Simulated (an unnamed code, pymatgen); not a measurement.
# Indexing a powder pattern

A single-phase powder gives the lines below with Cu Kα (mean) X-rays, λ = 1.54184 Å. It contains Cd, Br and Cl. Its calculated density is 4.49 g/cm³.

Simulated with pymatgen: kinematic powder X-ray diffraction, neutral independent atoms without anomalous dispersion, Lorentz-polarisation factor of an unpolarised beam without monochromator; no thermal factor. Listed are lines of intensity 0.5 or more between 5° and 60°.

| 2θ (°) | I |
| --- | --- |
| 14.021 | 52.9 |
| 22.236 | 98.0 |
| 24.376 | 22.8 |
| 28.229 | 45.4 |
| 33.253 | 33.4 |
| 34.744 | 100.0 |
| 37.635 | 19.8 |
| 37.656 | 78.9 |
| 41.639 | 38.8 |
| 46.583 | 20.5 |
| 48.855 | 20.9 |
| 49.953 | 33.9 |
| 50.004 | 34.4 |
| 52.148 | 7.8 |
| 55.316 | 8.2 |
| 56.340 | 3.7 |
| 58.367 | 10.2 |
| 58.444 | 2.9 |
| 59.402 | 18.8 |

Q: What are the crystal system, the lattice parameters and the possible space groups?

The lines index on tetragonal axes, where 1/d² = (h² + k²)/a² + l²/c². Least squares over the listed lines gives 1/a² = 0.037499 and 1/c² = 0.025064 Å⁻².

```
2θ (°)  1/d² obs  hkl  1/d² calc
14.021   0.02506  001    0.02506
22.236   0.06257  101    0.06256
24.376   0.07500  110    0.07500
28.229   0.10006  111    0.10006
33.253   0.13776  102    0.13775
34.744   0.15000  200    0.15000
37.635   0.17506  201    0.17506
37.656   0.17525  112    0.17525
41.639   0.21256  211    0.21256
46.583   0.26307  103    0.26307
48.855   0.28775  212    0.28775
49.953   0.29999  220    0.30000
50.004   0.30057  113    0.30057
52.148   0.32506  221    0.32506
55.316   0.36256  301    0.36256
56.340   0.37500  310    0.37499
58.367   0.40006  311    0.40006
58.444   0.40102  004    0.40102
59.402   0.41307  213    0.41307
```

Cell: a = 5.1640 Å, c = 6.3165 Å; volume 168.4 Å³.

In the true structure no condition holds for general hkl: the lattice is primitive. Further conditions: hk0: h+k=2n (conditions on zones mark glide planes, those on rows screw axes). Absences alone leave P4/n and P4/nmm; intensities must choose among them.

The cell's mass is ρV/1.6605 = 456 u, which 2 × CdBrCl (227.77 u each) matches.

Structure used (CdBrCl, P4/nmm (no. 129, origin choice 1)):

| site | atom | x | y | z |
| --- | --- | --- | --- | --- |
| 2c | Cd | 0 | 1/2 | 0.7924 |
| 2a | Br | 1/2 | 1/2 | 0 |
| 2c | Cl | 0 | 1/2 | 0.4165 |

A made-up structure: cell and coordinates come from a PBE relaxation of a made-up starting structure.

What the underlying runs cost (CdBrCl), all on 4 threads of Arm Neoverse V1, shared host:

| program | run | level | atoms | k-mesh | cutoff | wall time |
| --- | --- | --- | --- | --- | --- | --- |
| pymatgen | X-ray powder pattern | – | – | – | – | 1.7 s |
| unnamed code | cell relaxation | PBE | 6 | 7×7×3 | 420 eV | 32 s |

[Logs are printed without paths, hosts, clocks, repeated set-up lines and the standing remarks that a program may print on its own settings, such as how far it seeks lower states.]

[A formula made up here can match a known compound.]
